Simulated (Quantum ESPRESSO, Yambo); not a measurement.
An input for Yambo 5.3.0 (GaS (GaSe-type monolayer)):

```
optics
bss
bse
em1s
dipoles
rim_cut
rim_w
RandQpts= 3000000
RandGvec= 100 RL
CUTGeo= "slab z"
RandGvecW= 9 RL
Chimod= "HARTREE"
BSKmod= "SEX"
BSEmod= "resonant"
BSSmod= "d"
BSENGexx= 30 Ry
BSENGBlk= 4 Ry
% BSEQptR
 1 | 1 |
%
% BSEBands
 23 | 29 |
%
% BEnRange
 0 | 7 | eV
%
% BDmRange
 0.05 | 0.05 | eV
%
BEnSteps= 141
% BLongDir
 1 | 0 | 0 |
%
% BndsRnXs
 1 | 50 |
%
NGsBlkXs= 4 Ry
% LongDrXs
 1 | 1 | 0 |
%
% KfnQP_E
 1.856 | 1.0 | 1.0 |
%
WRbsWF
FFTGvecs= 47 Ry
```

```sh
OMP_NUM_THREADS=2 mpirun -n 4 yambo -F bse8.in -J bse8 -C bse8 > bse8.log
```

The stored states that it reads are on a 6×6×1 mesh. The cell holds 4 atoms: 2 Ga and 2 S. Cell: a = 3.594 Å, b = 3.594 Å, c = 18.000 Å, α = 90.0°, β = 90.0°, γ = 120.0°. It derives from  (GaS_gase-mono). Vacuum lies along c.

Question: How long will it take on 4 MPI ranks of AMD EPYC 7R43, shared host, and how much memory?

It took 41 s; on shared hardware allow 20 s to 82 s. Peak host memory was 2.3 GiB.

The matrix is small, so building the kernel's matrix elements and any screening outweighs its diagonalisation.

[Paths, hosts, dates, memory and timing lines, banners, echoed tables and standing remarks are left out of the program output.]

[Logs are printed without paths, hosts, clocks, repeated set-up lines and the standing remarks that a program may print on its own settings, such as how far it seeks lower states.]

[Runs of the session that timed out or met a known fault of the program may be left out.]

[Hosts, paths, dates, database ids (printed as entryN), source tags and the programs' standing remarks are cut or masked in the printed files.]

[This study's Quantum ESPRESSO runs used version 7.5.]
